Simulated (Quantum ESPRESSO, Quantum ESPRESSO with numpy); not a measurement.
# In3GaP4 (ordered alloy, x = 0.25, cubic ordering, run in its primitive cell, cell built by hand): band edges, effective masses and transport, part 7 of 7

Aim: where do the bands of In3GaP4 (ordered alloy, x = 0.25, cubic ordering, run in its primitive cell, cell built by hand) have their extrema, how heavy are electrons and holes, and what Seebeck coefficient follows?

Quantum ESPRESSO 7.5; DFT PBEsol, scalar-relativistic, plane waves, GBRV ultrasoft pseudopotentials.

So far. Step 6 (Bands along a path): On this path the gap is direct, 0.79 eV, with the valence top at Γ and the conduction bottom at Γ. Step 7 (Curvature at the band edges): The refined gap is 0.794 eV, within a few meV of the value on the ground-state mesh. The valence top is threefold here, which spin–orbit coupling would split.

The structure was built from a prototype and need not be the compound's stable phase.

### 8. Boltzmann transport at constant relaxation time (continued)

Rigid bands, constant relaxation time; rows that the mesh does not resolve are left out; x, y and z agree. Transport, by row, the first 40 of 43 rows:

| T (K) | doping (cm^-3, + holes) | mu - E_VBM (eV) | S x (uV/K) | sigma/tau x (1/(Ω m s)) | kappa_e/tau x (W/(m K s)) | S² sigma/tau x (W/(m K² s)) | R_H, B along z (cm³/C) | Lorenz number (1e-8 V²/K²) | conductivity mass (m_e) | minority/majority carriers | mean S with tau ~ 1/DOS (uV/K) |
| --- | --- | --- | --- | --- | --- | --- | --- | --- | --- | --- | --- |
| 300 | -1.00e21 | 1.652 | -36.2 | 7.60e19 | 5.80e14 | 9.98e10 | -0.00467 | 2.54 | 0.371 | 7.50e-30 | 17 |
| 300 | -3.00e20 | 1.427 | -30.8 | 2.86e19 | 2.16e14 | 2.71e10 | -0.0187 | 2.51 | 0.296 | 1.50e-25 | 6.1 |
| 300 | -1.00e20 | 1.245 | -34.3 | 1.36e19 | 9.85e13 | 1.61e10 | -0.065 | 2.41 | 0.207 | 5.00e-22 | 4.1 |
| 300 | -3.00e19 | 1.097 | -47.2 | 6.01e18 | 4.45e13 | 1.34e10 | -0.215 | 2.47 | 0.141 | 5.10e-19 | 12.6 |
| 300 | 1.00e17 | 0.1561 | 761.1 | 5.30e15 | 2.88e10 | 3.07e9 | 77.2 | 1.81 | 0.532 | 1.00e-10 | 699.8 |
| 300 | 1.00e18 | 0.0965 | 562.9 | 5.30e16 | 2.88e11 | 1.68e10 | 7.71 | 1.81 | 0.532 | 1.00e-12 | 502 |
| 300 | 3.00e18 | 0.0677 | 468.5 | 1.59e17 | 8.65e11 | 3.49e10 | 2.56 | 1.81 | 0.532 | 1.10e-13 | 408.7 |
| 300 | 1.00e19 | 0.0355 | 365.8 | 5.29e17 | 2.89e12 | 7.08e10 | 0.763 | 1.82 | 0.532 | 9.50e-15 | 309.5 |
| 300 | 3.00e19 | 0.004 | 273.7 | 1.58e18 | 8.74e12 | 1.19e11 | 0.249 | 1.84 | 0.533 | 9.40e-16 | 225.4 |
| 300 | 1.00e20 | -0.0379 | 176.8 | 5.28e18 | 3.07e13 | 1.65e11 | 0.0706 | 1.94 | 0.534 | 5.60e-17 | 141.4 |
| 300 | 3.00e20 | -0.0973 | 103.1 | 1.58e19 | 1.04e14 | 1.68e11 | 0.0215 | 2.18 | 0.535 | 1.90e-18 | 70.3 |
| 300 | 1.00e21 | -0.2182 | 49.9 | 5.26e19 | 3.60e14 | 1.31e11 | 0.0059 | 2.28 | 0.535 | 5.20e-21 | 37.8 |
| 600 | -1.00e21 | 1.631 | -68.5 | 7.46e19 | 1.18e15 | 3.51e11 | -0.0048 | 2.64 | 0.377 | 2.70e-15 | 18.6 |
| 600 | -3.00e20 | 1.41 | -63.7 | 2.84e19 | 4.66e14 | 1.15e11 | -0.019 | 2.73 | 0.297 | 6.50e-13 | 12 |
| 600 | -1.00e20 | 1.228 | -69.5 | 1.31e19 | 1.99e14 | 6.35e10 | -0.0663 | 2.52 | 0.215 | 6.60e-11 | 9.4 |
| 600 | -3.00e19 | 1.072 | -94 | 5.61e18 | 8.40e13 | 4.96e10 | -0.224 | 2.5 | 0.151 | 4.50e-9 | 6.1 |
| 600 | -1.00e19 | 0.9536 | -123.9 | 2.42e18 | 3.54e13 | 3.71e10 | -0.658 | 2.44 | 0.117 | 1.30e-7 | -28.7 |
| 600 | -1.00e18 | 0.7757 | -269.9 | 2.94e17 | 3.69e12 | 2.15e10 | -6.45 | 2.09 | 0.0957 | 4.20e-5 | -182.6 |
| 600 | -1.00e17 | 0.6487 | -460 | 3.03e16 | 4.17e11 | 6.42e9 | -64 | 2.29 | 0.0933 | 0.0049 | -376.3 |
| 600 | 1.00e17 | 0.3732 | 799.5 | 5.44e15 | 3.33e11 | 3.48e9 | 53 | 10.2 | 0.52 | 0.0049 | -414.8 |
| 600 | 1.00e18 | 0.2543 | 649.8 | 5.27e16 | 6.05e11 | 2.22e10 | 6.66 | 1.92 | 0.535 | 5.00e-5 | 557.3 |
| 600 | 3.00e18 | 0.1973 | 555.7 | 1.58e17 | 1.74e12 | 4.88e10 | 2.22 | 1.84 | 0.535 | 5.50e-6 | 502.5 |
| 600 | 1.00e19 | 0.1342 | 452.3 | 5.26e17 | 5.79e12 | 1.08e11 | 0.666 | 1.83 | 0.535 | 4.90e-7 | 404 |
| 600 | 3.00e19 | 0.0751 | 358.5 | 1.58e18 | 1.75e13 | 2.03e11 | 0.22 | 1.84 | 0.535 | 5.20e-8 | 311.8 |
| 600 | 1.00e20 | 0.0048 | 257.9 | 5.26e18 | 5.93e13 | 3.50e11 | 0.0648 | 1.88 | 0.536 | 4.00e-9 | 214 |
| 600 | 3.00e20 | -0.0746 | 172 | 1.58e19 | 1.85e14 | 4.66e11 | 0.0207 | 1.96 | 0.537 | 2.90e-10 | 132.9 |
| 600 | 1.00e21 | -0.2097 | 92.7 | 5.19e19 | 6.60e14 | 4.45e11 | 0.00567 | 2.12 | 0.543 | 6.30e-12 | 64.8 |
| 900 | -1.00e21 | 1.603 | -97.2 | 7.27e19 | 1.73e15 | 6.87e11 | -0.00498 | 2.64 | 0.388 | 2.80e-10 | 18.7 |
| 900 | -3.00e20 | 1.38 | -101 | 2.78e19 | 7.46e14 | 2.84e11 | -0.0195 | 2.98 | 0.304 | 1.60e-8 | 16.2 |
| 900 | -1.00e20 | 1.197 | -111.3 | 1.24e19 | 3.13e14 | 1.54e11 | -0.068 | 2.8 | 0.227 | 5.20e-7 | 8.6 |
| 900 | -3.00e19 | 1.031 | -143.3 | 5.06e18 | 1.22e14 | 1.04e11 | -0.236 | 2.67 | 0.167 | 1.50e-5 | -19.7 |
| 900 | -1.00e19 | 0.9041 | -190 | 2.07e18 | 4.82e13 | 7.47e10 | -0.703 | 2.59 | 0.136 | 2.30e-4 | -73.4 |
| 900 | -3.00e18 | 0.7865 | -266 | 6.98e17 | 1.63e13 | 4.93e10 | -2.31 | 2.6 | 0.122 | 0.0035 | -152.4 |
| 900 | -1.00e18 | 0.6948 | -340.6 | 2.51e17 | 8.27e12 | 2.91e10 | -6.59 | 3.66 | - | 0.033 | -238.9 |
| 900 | -1.00e17 | 0.5805 | -318.4 | 6.86e16 | 1.24e13 | 6.95e9 | -21.3 | 20.2 | - | 0.6 | -361.3 |
| 900 | 1.00e17 | 0.5404 | -163.2 | 4.95e16 | 1.63e13 | 1.32e9 | -23.5 | 36.6 | - | 0.6 | -402.1 |
| 900 | 1.00e18 | 0.4297 | 510.5 | 6.28e16 | 1.33e13 | 1.64e10 | 0.586 | 23.4 | - | 0.035 | -446 |
| 900 | 3.00e18 | 0.3468 | 581.3 | 1.60e17 | 7.40e12 | 5.41e10 | 1.77 | 5.14 | 0.531 | 0.0041 | -136.4 |
| 900 | 1.00e19 | 0.253 | 501.2 | 5.22e17 | 9.97e12 | 1.31e11 | 0.609 | 2.12 | 0.54 | 3.70e-4 | 323.7 |
| 900 | 3.00e19 | 0.166 | 409.1 | 1.56e18 | 2.60e13 | 2.62e11 | 0.205 | 1.85 | 0.541 | 4.00e-5 | 346.1 |

Mean of the diagonal. Seebeck coefficient against p-type doping:

| p-type doping (cm^-3) | 300 K (μV/K) | 600 K (μV/K) | 900 K (μV/K) |
| --- | --- | --- | --- |
| 1.0e17 | 761 | 800 | -163 |
| 1.0e18 | 563 | 650 | 510 |
| 3.0e18 | 468 | 556 | 581 |
| 1.0e19 | 366 | 452 | 501 |
| 3.0e19 | 274 | 358 | 409 |
| 1.0e20 | 177 | 258 | 307 |
| 3.0e20 | 103 | 172 | 218 |
| 1.0e21 | 49.9 | 92.7 | 129 |

The density of states has structure finer than the step of the table below, so its rows give means over 0.1 eV, whole bins alone (the curve runs from -1.5 to 2.28 eV). Peaks (eV: height): -1.32: 6.41, -1.06: 6.21, -0.76: 6.49.

Density of states against energy, zero at the valence-band maximum; means over each step:

| energy (eV) | density of states (states/eV/cell) |
| --- | --- |
| -1.4 | 5.15 |
| -1.3 | 6.08 |
| -1.2 | 5.21 |
| -1.1 | 5.31 |
| -1.0 | 4.18 |
| -0.9 | 3.72 |
| -0.8 | 5.14 |
| -0.7 | 3.71 |
| -0.6 | 2.66 |
| -0.5 | 2.45 |
| -0.4 | 1.97 |
| -0.3 | 1.51 |
| -0.2 | 1.29 |
| -0.1 | 0.839 |
| 0.0 | 0.184 |
| 0.1 | 0 |
| 0.2 | 0 |
| 0.3 | 0 |
| 0.4 | 0 |
| 0.5 | 0 |
| 0.6 | 0 |
| 0.7 | 0 |
| 0.8 | 0.00230 |
| 0.9 | 0.0111 |
| 1.0 | 0.0176 |
| 1.1 | 0.0551 |
| 1.2 | 0.103 |
| 1.3 | 0.168 |
| 1.4 | 0.276 |
| 1.5 | 0.435 |
| 1.6 | 0.730 |
| 1.7 | 1.54 |
| 1.8 | 2.36 |
| 1.9 | 2.89 |
| 2.0 | 3.23 |
| 2.1 | 3.58 |
| 2.2 | 4.17 |

The hot, lightly doped rows show conduction by both carriers. Its onset is set by the gap, which a semilocal level does not get right.

Settings: bands on 10×10×10 points, 416 star functions (5 a point), sums on 70×70×70; no shift of the gap.

The thermal density-of-states mass of electrons, 0.076 mₑ, differs from 0.064 mₑ from the curvature and the valley count: the sum on the mesh is rough for so light a band.

### 9. Summary of results

```json
{
 "gap": "0.794 eV, direct",
 "valence-band maximum": "Γ",
 "conduction-band minimum": "Γ",
 "electron masses (mₑ)": "0.0637, 0.0637, 0.0637",
 "hole masses along [100], from the top branch down (mₑ)": "0.483, 0.483, 0.0627",
 "hole masses along [111], from the top branch down (mₑ)": "1.15, 1.15, 0.0546",
 "Seebeck coefficient at 300 K, p-type 1e19 cm⁻³ (x, y, z)": "366, 366, 366 µV/K"
}
```

In3GaP4 (ordered alloy, x = 0.25, cubic ordering, run in its primitive cell, cell built by hand) has a direct gap of 0.79 eV at this level, from Γ to Γ, with conductivity masses of 0.064 mₑ (from the curvature) for electrons and 0.53 mₑ (thermal average) for holes. The conduction valley is nearly isotropic. It turns non-parabolic quickly (1.3 per eV), so the mass rises with filling. A second conduction valley lies only 0.249 eV higher and fills at high doping or temperature. The valence top is 3-fold degenerate, so holes have several branches whose masses depend on direction. Spin–orbit coupling, left out here, would split a branch off, which lowers the hole density of states and the p-type Seebeck coefficient. At 1e20 cm⁻³ and 300 K the power factor over τ is larger for holes, by a factor of 10; equal relaxation times are assumed, which favours heavy bands. At low doping and high temperature, carriers excited across this gap cut the Seebeck coefficient and raise the Lorenz number. In a two-band k·p picture mₑ/m* = 1 + E_P/E_g, which gives a Kane energy of 12 eV: the mass scales with the gap, so a level that opens the gap makes the electrons heavier. Between 1e17 and 1e18 cm⁻³ the Seebeck coefficient of holes falls by 198 µV/K, the (k/e) ln 10 = 198 µV/K a decade of a non-degenerate gas. Semilocal functionals usually give gaps that are too small, and light masses that are too light along with them. Spin–orbit coupling is left out, which can shift and split bands of the heavier elements. One small ordered cell stands for the alloy; a random alloy has other splittings and another bowing.

Wall times in the study that this comes from, which may hold more runs than are used here (Quantum ESPRESSO's pw.x, PBEsol, In3GaP4, 8 atoms, cutoff 45 Ry), all on 4 MPI ranks of Arm Neoverse V2, shared host:

| run | k-mesh | dense mesh | runs | wall time |
| --- | --- | --- | --- | --- |
| SCF | 4×4×4 | – | 2 | 45 to 60 s each |
| cell relaxation | 4×4×4 | – | 1 | 5 min |
| states at fixed density | 10×10×10 | 10×10×10 | 1 | 2 min |
| bands at fixed density | – | – | 2 | 1.9 to 6 min each |

Each time is that of one step. Some steps read the files of earlier runs, which need not all be listed here.

[Launcher and loader lines and one remark on files are left out of these logs.]

[Logs are printed without paths, hosts, clocks, repeated set-up lines and the standing remarks that a program may print on its own settings, such as how far it seeks lower states.]

[Hosts, paths, dates, database ids (printed as entryN), source tags and the programs' standing remarks are cut or masked in the printed files.]
